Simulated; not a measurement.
# A GaSb/InP heterostructure: alignment and tunnelling, part 3 of 4

Is the second crystal in GaSb/InP a barrier for electrons, for holes, or both? The lead is GaSb zinc blende(001) and the layer set into it InP zinc blende(001), on a common net of side 4.306 Å (-2.1 % and +2.2 % against typed lattice constants near PBE's). Layer spacings come from each crystal relaxed along the normal on that net, and the joins take bond lengths estimated from both crystals. The first steps treat the bulk crystals alone. r2SCAN has lattice constants of its own, so the true strain differs.

r2SCAN DFT, plane waves, PAW files (the session's first sound run).

So far, slowest decay in the lead, at its filling level (Å⁻¹): step 6 (T(E) of the stack, stack GaSb 12 / InP 2, barrier thickness …) 0.0294.

### 7. Transmission through the layer, stack GaSb 12 / InP 6, barrier thickness 8.08 Å

Level of this step: r2SCAN DFT, plane waves, PAW files; ballistic transmission by layer matching, the first crystal as both leads.

System of this step: GaSb (12) / InP (6). The cell holds 18 atoms: 6 Ga, 6 Sb, 3 In and 3 P. Cell: a = 4.306 Å, b = 4.306 Å, c = 27.098 Å, α = 85.4°, β = 85.4°, γ = 90.0°. Regions: 0: GaSb, 12 atoms (6 Ga and 6 Sb); 1: InP, 6 atoms (3 In and 3 P). The structure's axis is c.

A thicker layer on the same net, with the same lead.

Contents of input.yaml:

```yaml
crystal:
  lattice:
    - [4.306, 0.0, 0.0]
    - [0.0, 4.306, 0.0]
    - [2.153, 2.153, 26.9260567277]
  atoms:
    - { symbol: Ga, position: [0.0, 0.0, 0.0] }
    - { symbol: Sb, position: [0.4713962448, -0.0286037552, 0.0572075104] }
    - { symbol: Ga, position: [0.4427924896, 0.4427924896, 0.1144150209] }
    - { symbol: Sb, position: [-0.0858112656, 0.4141887344, 0.1716225313] }
    - { symbol: Ga, position: [-0.1144150209, -0.1144150209, 0.2288300417] }
    - { symbol: Sb, position: [0.3569812239, -0.1430187761, 0.2860375521] }
    - { symbol: Ga, position: [0.3283774687, 0.3283774687, 0.3432450626] }
    - { symbol: Sb, position: [-0.2002262865, 0.2997737135, 0.400452573] }
    - { symbol: Ga, position: [-0.2288300417, -0.2288300417, 0.4576600834] }
    - { symbol: Sb, position: [0.2425662031, -0.2574337969, 0.5148675939] }
    - { symbol: Ga, position: [0.2139624479, 0.2139624479, 0.5720751043] }
    - { symbol: Sb, position: [-0.3146413074, 0.1853586926, 0.6292826147] }
    - { symbol: In, position: [-0.3500087838, -0.3500087838, 0.7000175677] }
    - { symbol: P, position: [0.1235327337, -0.3764672663, 0.7529345326] }
    - { symbol: In, position: [0.0970742512, 0.0970742512, 0.8058514976] }
    - { symbol: P, position: [-0.4293842313, 0.0706157687, 0.8587684625] }
    - { symbol: In, position: [-0.4558427137, -0.4558427137, 0.9116854275] }
    - { symbol: P, position: [0.0176988038, -0.4823011962, 0.9646023924] }
kpoints:
  mp_grid: { grid: [6, 6, 1] }
scf:
  occupations: { method: fermi_dirac, width: 0.02585 }
  max_iter: 120
hamiltonian:
  xc: r2scan
output:
  eigenvalues: true
  transmission:
    leads: [[5, 7]]
    kpoints: [[0.0, 0.0]]
    e_range: [-1.73, 2.27]
    de: 0.05
  write_potential: true
  write_density: true
  volumetric_format: npy
  elf: true
```

Started as:

```console
dft run input.yaml --threads 4 --pin off --max-ram 10240MiB --backend cpu --events-out ev --progress --plain --runs-dir out
```

Numbers of over 12 decimals in the logs are rounded to 6 here.

The log of the run:

```text
[...]
Crystal: 18 atoms, lattice volume = 499.253 Å³
Basis set: ecut = 500 eV, 12667 PW (Γ), exchange–correlation on 128×128×800 points (64 copies of the dense FFT grid, shifted against one another)
Bands: 134, of which v1, the nominal top of the filled ones, is band 111 counted from 1 (110 counted from 0)
Symmetry: 1 space group operations
k-points: 20 of 36 (time reversal used)
[...]
SCF iter   1: F=—  HF=-80853.778831 eV  |F-HF|=—  |Δ(HF+E_count)|=         —  Δρ=7.63e-3  dr2=3.16e-1  dr2_τ=4.72e-2  ethr=1.77e-3  ⟨swp⟩=6.8  Hψ=10858  notcnv=0  defer=52
[...]
SCF iter  10: F=-80853.827955 eV  HF=-80853.827955 eV  |F-HF|=1.66e-9  |Δ(HF+E_count)|=   3.43e-8  Δρ=1.33e-6  dr2=1.33e-8  dr2_τ=2.21e-10  ethr=4.50e-11  ⟨swp⟩=11.0  Hψ=11139  notcnv=0
SCF 1 converged in 10 iterations: F = -80853.827955 eV  dr2 = 1.33e-8
[...]
transmission: 5 of 38 steps passed
transmission: 13 of 38 steps passed
[...]
transmission: 38 of 38 steps passed
SCF converged after 10 iterations
Free energy (F): -80853.827955 eV
[...]
Internal energy: -80853.824659 eV  (E = F + TS)
E sigma→0 (E₀):  -80853.826307 eV
Entropy (-TS):   -0.003296 eV (-0.183 meV/atom)
Fermi energy:    7.513529 eV
[...]
--- Band table (eV; the first three rows and the last of 20) ---
  k-point 0: bands = [... 107 lower, 7.0117, 7.0620, 7.3631, 7.5094, 7.5245, 7.9357, 8.4303, 8.6390, ... 19 higher]
  k-point 1: bands = [... 107 lower, 6.7365, 6.8701, 6.9563, 7.2340, 8.4774, 8.6070, 8.7846, 8.8772, ... 19 higher]
  k-point 2: bands = [... 107 lower, 6.2366, 6.3980, 6.6581, 6.8267, 8.3816, 8.4815, 8.7330, 8.9015, ... 19 higher]
  k-point 19: bands = [... 107 lower, 4.6312, 4.6386, 4.7291, 4.7671, 8.6793, 8.7171, 8.7964, 9.0601, ... 19 higher]
--- Transmission ---
  basis      : 193 plane waves across, 38 finite elements along
  points     : 1, as listed
[...]
channels       : 0.000000e0 a spin
[...]
slowest decay  : 0.0283 /Å at (0.0000, 0.0000)
  junction   : crystal 0 to crystal 0, 9.17 to 33.02 Å
    transmission   : 0.000000e0 a spin
[...]
```

Wall time 97 s (4 threads of Arm Neoverse V2, shared host); peak memory 3.2 GiB.

Numbers from this step:

```
free energy                      : -80853.8280 eV
Fermi energy                     : 7.514 eV
potential step in the lower lead : 43.9 meV
```

One spin. Transmission, mean over the listed wavevectors against energy, zero at the Fermi level:

energy (eV), transmission, mean over the listed wavevectors and a bar:
```
    -1.73       2.31 ##############################
    -1.58       1.59 #####################
    -1.43       1.32 #################
    -1.33       1.23 ################
    -1.18       1.16 ###############
    -1.03       1.11 ##############
    -0.88       1.07 ##############
    -0.78       1.04 #############
    -0.63       0.96 ############
    -0.48       0.82 ###########
    -0.33       0.56 #######
    -0.23       0.30 ####
    -0.08       0.02 
     0.02       0.00 
     0.07       0.00 
     0.22       0.00 
     0.32       0.00 
     0.47       0.47 ######
     0.62       0.74 ##########
     0.77       0.98 #############
     0.87       0.61 ########
     1.02       0.40 #####
     1.17       0.82 ###########
     1.32       1.07 ##############
     1.42       0.95 ############
     1.47       1.06 ##############
     1.57       1.01 #############
     1.72       0.86 ###########
     1.87       0.59 ########
     1.97       0.03 
     2.12       0.07 #
     2.27       0.22 ###
```

ELF in the ca plane at fractional y = 0.071, with atoms of In and P within 0.2 Å of it. It is the smooth field of the valence electrons, not physical close to the nuclei.

Ten even steps from '0' (0.01) to '9' (0.89), each cell a mean:
```
56753221222246765555310001122222244200002221
46764210000136543345531000112224787531001222
46764310000035431135642000001369998763000123
56764210000135421124652100001489723786200013
56543221111136542235642000001489400697300003
43211233343335764445531000001479832787300003
10001244565323576554310000112247998875100013
00001245675322344321000001122223687642000123
10001245675212232100000001222012244310001222
43111234665322333210000012221001221000002221
55532223444333566532000001221001221000012220
```
Columns run along c (16.0 Å, from fractional 0.41 to 1.00 of the cell), rows up along a (4.3 Å). Atoms in or near the plane, at fractional coordinates: In at (0.81, 0.10), P at (0.86, 0.57).

Electrostatic potential energy in the ca plane at fractional y = 0.071, with atoms of In and P within 0.2 Å of it. With pseudopotentials it is smooth inside the atoms' cores, unlike the true potential.

Ten even steps from '0' (-15 eV) to '9' (11 eV), each cell a mean:
```
00489999999988753247999999987656889999999988
13689999999998763247999999986434688899999999
77777889999999876568999999986434678899999998
87521368999999998888999999998656788999999999
86100027999999999998778899999888899999999999
85000016899999999987445788889999999999999888
86200016899999999985213677789999999999888755
87521158999999999986323677778999999998887411
46776789999999999998656788889999999998887300
01689999999999988888888899999999999999887521
00389999999998875578999999998888999999998865
```
Columns run along c (16.0 Å, from fractional 0.00 to 0.59 of the cell; values clipped at the 3rd and 97th percentile), rows up along a (4.3 Å).

Valence density in the ca plane at fractional y = 0.071, with atoms of In and P within 0.2 Å of it. It is the smooth field of the valence electrons, not physical close to the nuclei.

Ten steps, logarithmic in the rise over the least value, from '0' (0.01 × 1e0 e/Å³) to '9' (9.86 × 1e0 e/Å³), each cell a mean:
```
22333211100001112233221000000124665321000000
23343321100000012345432110000011233332210000
23343321100000012367753210000000123444321000
12333221100000012368863210000000123433432100
11222111000000012346643210000000123421432100
11111000011111122233332110000000123433432100
11000000011122233222211000000011223444321000
11000000112223454321100000000123544332210000
11000000112223565321000000000136886321100000
11110000011223344321000000001247998421000000
12221110011111223222110000000136997421000001
```
Columns run along c (16.0 Å, from fractional 0.37 to 0.96 of the cell), rows up along a (4.3 Å). Atoms in or near the plane, at fractional coordinates: In at (0.81, 0.10), P at (0.86, 0.57).

At the listed wavevectors the lead's channels close after -0.08 eV and open again at +0.42 eV (grid energies). At +0.62 eV, 0.2 eV over the upper of these grid energies, the mean transmission is 0.74, and at -0.28 eV it is 0.44. In the worse lead the potential repeats within 44 meV, which the program flags as too much for a lead, so the lead is short or a field runs through it.

### 8. Transmission through the layer, stack GaSb 12 / InP 8, barrier thickness 10.93 Å

System of this step: GaSb (12) / InP (8). The cell holds 20 atoms: 6 Ga, 6 Sb, 4 In and 4 P. Cell: a = 4.306 Å, b = 4.306 Å, c = 29.776 Å, α = 90.0°, β = 90.0°, γ = 90.0°. Regions: 0: GaSb, 12 atoms (6 Ga and 6 Sb); 1: InP, 8 atoms (4 In and 4 P). The structure's axis is c.

A thicker layer on the same net, with the same lead.

Contents of input.yaml:

```yaml
crystal:
  lattice:
    - [4.306, 0.0, 0.0]
    - [0.0, 4.306, 0.0]
    - [0.0, 0.0, 29.775747128]
  atoms:
    - { symbol: Ga, position: [0.0, 0.0, 0.0] }
    - { symbol: Sb, position: [0.5, 0.0, 0.0517324608] }
    - { symbol: Ga, position: [0.5, 0.5, 0.1034649216] }
    - { symbol: Sb, position: [0.0, 0.5, 0.1551973824] }
    - { symbol: Ga, position: [0.0, 0.0, 0.2069298432] }
    - { symbol: Sb, position: [0.5, 0.0, 0.258662304] }
    - { symbol: Ga, position: [0.5, 0.5, 0.3103947648] }
    - { symbol: Sb, position: [0.0, 0.5, 0.3621272256] }
    - { symbol: Ga, position: [0.0, 0.0, 0.4138596864] }
    - { symbol: Sb, position: [0.5, 0.0, 0.4655921472] }
    - { symbol: Ga, position: [0.5, 0.5, 0.517324608] }
    - { symbol: Sb, position: [0.0, 0.5, 0.5690570688] }
    - { symbol: In, position: [0.0, 0.0, 0.6330223271] }
    - { symbol: P, position: [0.5, 0.0, 0.6808748694] }
    - { symbol: In, position: [0.5, 0.5, 0.7287274117] }
    - { symbol: P, position: [0.0, 0.5, 0.7765799541] }
    - { symbol: In, position: [0.0, 0.0, 0.8244324964] }
    - { symbol: P, position: [0.5, 0.0, 0.8722850388] }
    - { symbol: In, position: [0.5, 0.5, 0.9201375811] }
    - { symbol: P, position: [0.0, 0.5, 0.9679901234] }
kpoints:
  mp_grid: { grid: [6, 6, 1] }
scf:
  occupations: { method: fermi_dirac, width: 0.02585 }
  max_iter: 120
hamiltonian:
  xc: r2scan
output:
  eigenvalues: true
  transmission:
    leads: [[5, 7]]
    kpoints: [[0.0, 0.0]]
    e_range: [-1.73, 2.27]
    de: 0.05
  write_potential: true
  write_density: true
  volumetric_format: npy
```

The log of the run:

```text
[...]
Crystal: 20 atoms, lattice volume = 552.091 Å³
Basis set: ecut = 500 eV, 14021 PW (Γ), exchange–correlation on 128×128×900 points (64 copies of the dense FFT grid, shifted against one another)
Bands: 144, of which v1, the nominal top of the filled ones, is band 120 counted from 1 (119 counted from 0)
Symmetry: 4 space group operations
[...]
k-points: 16 of 36
[...]
k-point 15: bands = [... 116 lower, 4.6412, 4.6727, 4.6731, 4.7078, 8.6479, 8.7009, 8.7122, 8.8070, ... 20 higher]
--- Transmission ---
  basis      : 193 plane waves across, 41 finite elements along
  points     : 1, as listed
[...]
channels       : 0.000000e0 a spin
[...]
slowest decay  : 0.0280 /Å at (0.0000, 0.0000)
  junction   : crystal 0 to crystal 0, 9.17 to 35.87 Å
    transmission   : 0.000000e0 a spin
[...]
[key lines of the parts left out:]
SCF converged after 10 iterations
Free energy (F): -87225.538844 eV
Fermi energy:    7.470018 eV
```

Wall time 88 s (4 threads); peak memory 3.4 GiB; 5.8 min of CPU time.

At the listed wavevectors the lead's channels close after -0.08 eV and open again at +0.42 eV (grid energies). At +0.62 eV, 0.2 eV over the upper of these grid energies, the mean transmission is 0.51, and at -0.28 eV it is 0.29. In the worse lead the potential repeats within 45 meV, which the program flags as too much for a lead, so the lead is short or a field runs through it.

### 9. T(E) of the stack, stack GaSb 12 / InP 10, barrier thickness 13.78 Å

System of this step: GaSb (12) / InP (10). The cell holds 22 atoms: 6 Ga, 6 Sb, 5 In and 5 P. Cell: a = 4.306 Å, b = 4.306 Å, c = 32.767 Å, α = 86.2°, β = 86.2°, γ = 90.0°. Regions: 0: GaSb, 12 atoms (6 Ga and 6 Sb); 1: InP, 10 atoms (5 In and 5 P). The structure's axis is c.

A thicker layer on the same net, with the same lead.

Contents of input.yaml:

```yaml
crystal:
  lattice:
    - [4.306, 0.0, 0.0]
    - [0.0, 4.306, 0.0]
    - [2.153, 2.153, 32.6254375283]
  atoms:
    - { symbol: Ga, position: [0.0, 0.0, 0.0] }
    - { symbol: Sb, position: [0.4763930726, -0.0236069274, 0.0472138548] }
    - { symbol: Ga, position: [0.4527861452, 0.4527861452, 0.0944277097] }
    - { symbol: Sb, position: [-0.0708207822, 0.4291792178, 0.1416415645] }
    - { symbol: Ga, position: [-0.0944277097, -0.0944277097, 0.1888554193] }
    - { symbol: Sb, position: [0.3819653629, -0.1180346371, 0.2360692741] }
    - { symbol: Ga, position: [0.3583584355, 0.3583584355, 0.283283129] }
    - { symbol: Sb, position: [-0.1652484919, 0.3347515081, 0.3304969838] }
    - { symbol: Ga, position: [-0.1888554193, -0.1888554193, 0.3777108386] }
    - { symbol: Sb, position: [0.2875376533, -0.2124623467, 0.4249246934] }
    - { symbol: Ga, position: [0.2639307259, 0.2639307259, 0.4721385483] }
    - { symbol: Sb, position: [-0.2596762015, 0.2403237985, 0.5193524031] }
    - { symbol: In, position: [-0.2888652868, -0.2888652868, 0.5777305736] }
    - { symbol: P, position: [0.189298298, -0.310701702, 0.621403404] }
    - { symbol: In, position: [0.1674618828, 0.1674618828, 0.6650762344] }
    - { symbol: P, position: [-0.3543745324, 0.1456254676, 0.7087490648] }
    - { symbol: In, position: [-0.3762109476, -0.3762109476, 0.7524218952] }
    - { symbol: P, position: [0.1019526372, -0.3980473628, 0.7960947256] }
    - { symbol: In, position: [0.080116222, 0.080116222, 0.839767556] }
    - { symbol: P, position: [-0.4417201932, 0.0582798068, 0.8834403865] }
    - { symbol: In, position: [-0.4635566084, -0.4635566084, 0.9271132169] }
    - { symbol: P, position: [0.0146069764, -0.4853930236, 0.9707860473] }
kpoints:
  mp_grid: { grid: [6, 6, 1] }
scf:
  occupations: { method: fermi_dirac, width: 0.02585 }
  max_iter: 120
hamiltonian:
  xc: r2scan
output:
  eigenvalues: true
  dos: { projected: true, e_range: [-5, 7], de: 0.05 }
  transmission:
    leads: [[5, 7]]
    kpoints: [[0.0, 0.0]]
    e_range: [-1.73, 2.27]
    de: 0.05
  write_potential: true
  write_density: true
  volumetric_format: npy
checkpoint:
  write: b10.run
  compress: false
  write_wavefunctions: false
```

The log of the run:

```text
[...]
Crystal: 22 atoms, lattice volume = 604.929 Å³
Basis set: ecut = 500 eV, 15335 PW (Γ), exchange–correlation on 128×128×960 points (64 copies of the dense FFT grid, shifted against one another)
Bands: 155, of which v1, the nominal top of the filled ones, is band 129 counted from 1 (128 counted from 0)
Symmetry: 1 space group operations
k-points: 20 of 36 (time reversal used)
[...]
k-point 19: bands = [... 125 lower, 4.5938, 4.5991, 4.6422, 4.6675, 8.6271, 8.6547, 8.6959, 8.8878, ... 22 higher]
--- Transmission ---
  basis      : 193 plane waves across, 45 finite elements along
  points     : 1, as listed
[...]
channels       : 0.000000e0 a spin
[...]
slowest decay  : 0.0277 /Å at (0.0000, 0.0000)
  junction   : crystal 0 to crystal 0, 9.17 to 38.71 Å
    transmission   : 0.000000e0 a spin
[...]
[key lines of the parts left out:]
SCF converged after 10 iterations
Free energy (F): -93597.248150 eV
Fermi energy:    7.431514 eV
```

Elapsed: 2.3 min, on 4 threads; peak memory 4.2 GiB.

One spin. Transmission, mean over the listed wavevectors against energy, zero at the Fermi level:

```
energy (eV)  transmission, mean over the listed wavevectors
      -1.73                                            1.27
      -1.58                                            1.30
      -1.43                                            1.73
      -1.33                                            2.94
      -1.18                                            1.27
      -1.03                                            1.06
      -0.88                                            1.02
      -0.78                                           0.974
      -0.63                                           0.845
      -0.48                                           0.608
      -0.33                                           0.313
      -0.23                                           0.136
      -0.08                                         0.00134
       0.02                                               0
       0.07                                               0
       0.22                                               0
       0.32                                               0
       0.47                                           0.169
       0.62                                           0.510
       0.77                                           0.809
       0.87                                           0.283
       1.02                                           0.782
       1.17                                            1.01
       1.32                                            1.11
       1.42                                            1.23
       1.57                                            1.01
       1.72                                            1.05
       1.87                                            1.45
       1.97                                         0.00770
       2.12                                           0.152
       2.27                                           0.156
```

At the listed wavevectors the lead's channels close after -0.08 eV and open again at +0.42 eV (grid energies). At +0.62 eV, 0.2 eV over the upper of these grid energies, the mean transmission is 0.51, and at -0.28 eV it is 0.22. In the worse lead the potential repeats within 48 meV, which the program flags as too much for a lead, so the lead is short or a field runs through it.

### 10. The series together

Times are for 4 threads of Arm Neoverse V2, shared host. Results by setting:

| no. | barrier thickness (Å) | potential step in the lower lead (meV) | time | memory (GiB) |
| --- | --- | --- | --- | --- |
| 1 | 2.38 | 33.8 | 63 s | 2.4 |
| 2 | 8.08 | 43.9 | 97 s | 3.2 |
| 3 | 10.93 | 45 | 88 s | 3.4 |
| 4 | 13.78 | 47.6 | 2.3 min | 4.2 |

The runs together. Transmission, mean over the listed wavevectors against energy, zero at the Fermi level:

```csv
energy (eV),2.38,8.08,10.93,13.78
-1.580,1.43,1.59,2.28,1.30
-1.530,1.45,1.47,2.84,1.37
-1.380,1.50,1.27,1.71,2.20
-1.330,1.51,1.23,1.46,2.94
-1.180,1.56,1.16,1.17,1.27
-0.980,1.62,1.10,1.06,1.05
-0.780,1.68,1.04,0.990,0.974
-0.580,1.70,0.924,0.832,0.777
-0.380,1.65,0.662,0.508,0.412
-0.180,1.10,0.161,0.0883,0.0630
0.020,0,0,0,0
0.220,0,0,0,0
0.420,0.402,0.342,0.123,0.0591
0.620,0.980,0.742,0.509,0.510
0.670,0.994,0.827,0.592,0.631
0.820,0.838,0.974,0.458,0.745
1.020,0.0252,0.402,0.680,0.782
1.170,0.805,0.822,0.872,1.01
1.220,0.777,0.919,0.748,0.969
1.320,0.656,1.07,0.987,1.11
1.420,0.412,0.951,1.36,1.23
1.470,0.684,1.06,1.46,1.09
1.620,0.822,0.960,1.38,0.998
1.670,0.830,0.909,1.45,1.01
1.720,0.821,0.859,1.54,1.05
1.820,0.707,0.729,1.18,1.28
1.870,0.490,0.586,0.943,1.45
2.020,0.928,0.00701,0.356,0.102
2.070,0.933,0.0360,0.255,0.143
2.220,0.0360,0.160,0.00162,0.156
```

(Continued in part 4 of 4.)

[Logs are printed without paths, hosts, clocks, repeated set-up lines and the standing remarks that a program may print on its own settings, such as how far it seeks lower states.]

[Hosts, paths, dates, database ids (printed as entryN), source tags and the programs' standing remarks are cut or masked in the printed files.]
